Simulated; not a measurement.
# Simulated STM of Mo(100)-(3x1)-Cu, top site, part 2 of 2

Wanted: filled- and empty-state images of Mo(100)-(3x1)-Cu, top site.

Plane-wave DFT, LDA, built-in PAW (the session's first sound run).

So far. Step 2 (Relaxing the slab): The work function of the upper face is 4.23 eV.

## Step 3: Images and spectra (continued)

Band density in the ca plane at fractional y = 0.000, with atoms of Mo and Cu within 0.2 Å of it.

Ten steps, logarithmic in the rise over the least value, from '0' (0.0 Å⁻³) to '9' (1.4 Å⁻³), each cell a mean:
```
57777532355554334677753268742100000000000000
56666432344443334566643233432100000000000000
44443322233332223344432222221000000000000000
34332212222222222233332111110000000000000000
34433222222222222334432111000000000000000000
45555322233332223455543210000000000000000000
57776532345553234677753210000000000000000000
57777532355554334677753210000000000000000000
57777532345554334677764210000000000000000000
56666432344443223565543210000000000000000000
44443322233332223333432110000000000000000000
33332212222222222223332110000000000000000000
34433222222222222233332110000000000000000000
45554322233333223444443210000000000000000000
57776432345553234676653210000000000000000000
57776532345554334677764210000000000000000000
57777532355554234677753210000000000000000000
56666432344443224566653210000000000000000000
44443322233332223344442110000000000000000000
33332212222222222233332111100000000000000000
34433222222222222334432212211000000000000000
45555322233333233455542223321100000000000000
57776532345553334566653246542100000000000000
57777532356554334677753279952100000000000000
```
Columns run along c (16.0 Å, from fractional 0.29 to 0.90 of the cell), rows up along a (9.4 Å). Atoms in or near the plane, at fractional coordinates: Mo at (0.32, 0.00), Mo at (0.32, 0.33), Mo at (0.32, 0.67), Mo at (0.44, 0.00), Mo at (0.44, 0.33), Mo at (0.44, 0.67), Mo at (0.55, 0.00), Mo at (0.55, 0.33), Mo at (0.55, 0.67), Cu at (0.64, 0.00).

By hand: a state at energy E under a flat barrier decays with κ = 0.512 √(barrier in eV) Å⁻¹. For the window at +0.2 V the mean barrier is 4.23 − (+0.10) = 4.13 eV, so κ = 1.04 Å⁻¹ for states at the zone centre; the fit gives 1.15 Å⁻¹. It is larger, as for states with momentum along the surface, which decay faster.

Over the biases and setpoints the corrugation runs from 1.3 to 1.5 Å.

## Step 4: Varying the input

A run with a changed input: it repeats the earlier run that gave the images with kpoints.mp_grid.grid from [8, 20, 1] to [2, 5, 1]; its output block differs too.

Contents of input.yaml:

```yaml
crystal:
  lattice:
    - [9.45, 0.0, 0.0]
    - [0.0, 3.15, 0.0]
    - [0.0, 0.0, 26.2166391618]
  atoms:
    - { symbol: Mo, position: [0.0, 0.0, 0.3242215735] }
    - { symbol: Mo, position: [0.33333333, 0.0, 0.3242215735] }
    - { symbol: Mo, position: [0.66666667, 0.0, 0.3242215735] }
    - { symbol: Mo, position: [0.16666667, 0.5, 0.3842979238] }
    - { symbol: Mo, position: [0.5, 0.5, 0.3842979238] }
    - { symbol: Mo, position: [0.83333333, 0.5, 0.3842979238] }
    - { symbol: Mo, position: [0.0, 0.0, 0.4406645076] }
    - { symbol: Mo, position: [0.3342022896, 0.0, 0.4413683475] }
    - { symbol: Mo, position: [0.6657977104, 0.0, 0.4413683475] }
    - { symbol: Mo, position: [0.1680794397, 0.5, 0.5017629349] }
    - { symbol: Mo, position: [0.5, 0.5, 0.5039501699] }
    - { symbol: Mo, position: [0.8319205603, 0.5, 0.5017629349] }
    - { symbol: Mo, position: [0.0, 0.0, 0.5541120845] }
    - { symbol: Mo, position: [0.3275784254, 0.0, 0.5545292031] }
    - { symbol: Mo, position: [0.6724215746, 0.0, 0.5545292031] }
    - { symbol: Cu, position: [0.0, 0.0, 0.6438422818] }
kpoints:
  mp_grid: { grid: [2, 5, 1] }
hamiltonian:
  xc: lda
scf:
  occupations: { method: fermi_dirac, width: 0.05 }
  convergence: { dr2_threshold: 1.0e-09 }
  n_extra_bands: 31
efield:
  axis: 3
  dipole_correction: true
  ramp_position: 0.97
  ramp_width: 0.06
output:
  band_densities: [{ e_range: [-0.7, 0] }, { e_range: [0, 0.7] }]
  write_potential: true
  write_density: true
  volumetric_format: npy
```

On the command line:

```
$ dft run input.yaml --threads 4 --pin off --max-ram 6144MiB --backend cpu --events-out ev --progress --plain --runs-dir out
```

Elapsed: 37 s, on 4 threads of Arm Neoverse V1, shared host; peak memory 2.4 GiB; 2.5 min of CPU time.

| quantity | this run | earlier run | difference |
| --- | --- | --- | --- |
| work function, upper face (eV) | 4.238 | 4.229 | 0.0091 |
| work function, lower face (eV) | 4.323 | 4.335 | -0.013 |
| dipole along the normal (e·Å) | 0.01383 | 0.01742 | -0.0036 |
| decay constant at -0.7 V (Å⁻¹) | 1.195 | 1.189 | 0.0057 |
| decay constant at +0.7 V (Å⁻¹) | 1.173 | 1.111 | 0.061 |

What moves beyond 0.01 in its unit (for the dipole 0.5 % and 5e-5 e·Å): dipole along the normal (-0.0036 e·Å), decay constant at +0.7 V (+0.0614 Å⁻¹) and work function, lower face (-0.0128 eV).

The change shows in the results, which are not taken further.

## Step 5: Varying the input

An input spoilt on purpose, to show how the run answers: it repeats the earlier run that gave the images with efield.ramp_position from 0.97 to 0.419, and scf.max_iter set to 100; its output block differs too.

input.yaml: that of step 4 with these lines changed.

```diff
@@ -23,3 +23,3 @@
 kpoints:
-  mp_grid: { grid: [2, 5, 1] }
+  mp_grid: { grid: [8, 20, 1] }
 hamiltonian:
@@ -30,2 +30,3 @@
   n_extra_bands: 31
+  max_iter: 100
 efield:
@@ -33,3 +34,3 @@
   dipole_correction: true
-  ramp_position: 0.97
+  ramp_position: 0.419
   ramp_width: 0.06
```

Run time: 0.76 s. Hardware: 4 threads; peak memory 2.3 GiB.

The input was rejected at the start.

The program's message: “Error: efield: ion 6 (Mo) at fractional coordinate 0.4407 along the field axis lies inside the sawtooth ramp with 2 of the planes that the density is read on at each end, [0.4079, 0.4901] — the ramp m …”

The fault put into the input: the ramp among the atoms.

## Step 6: Results

```yaml
work_function: 4.23 eV
filled_states_sample_bias_minus_0p2_v_setpoint_the_mean_density_at_2p5_a: corrugation 1.5 Å, highest over Cu
filled_states_sample_bias_minus_0p2_v_setpoint_the_mean_density_at_4_a: corrugation 1.3 Å, highest over Cu
filled_states_sample_bias_minus_0p7_v_setpoint_the_mean_density_at_4_a: corrugation 1.3 Å, highest over Cu
filled_states_sample_bias_minus_1p5_v_setpoint_the_mean_density_at_4_a: corrugation 1.4 Å, highest over Cu
empty_states_sample_bias_plus_0p2_v_setpoint_the_mean_density_at_4_a: corrugation 1.3 Å, highest over Cu
empty_states_sample_bias_plus_0p7_v_setpoint_the_mean_density_at_4_a: corrugation 1.4 Å, highest over Cu
empty_states_sample_bias_plus_1p5_v_setpoint_the_mean_density_at_4_a: corrugation 1.5 Å, highest over Cu
```

What this shows: The bright spots lie over Cu in the filled states and over Cu in the empty states, with corrugations from 1.3 to 1.5 Å. Between 3 and 5 Å the density falls as exp(−2κz) with κ from 0.96 to 1.22 Å⁻¹, so the current drops by a factor of 6.9 to 11 per ångström. The Tersoff-Hamann model takes an s-wave tip and leaves out forces between tip and sample. Images nearer than 3 Å are at the edge of what it can describe. The in-plane cell was held at the value typed in, not relaxed. Spin-orbit coupling is left out, which matters for the bands of elements this heavy.

[Logs are printed without paths, hosts, clocks, repeated set-up lines and the standing remarks that a program may print on its own settings, such as how far it seeks lower states.]

[Hosts, paths, dates, database ids (printed as entryN), source tags and the programs' standing remarks are cut or masked in the printed files.]
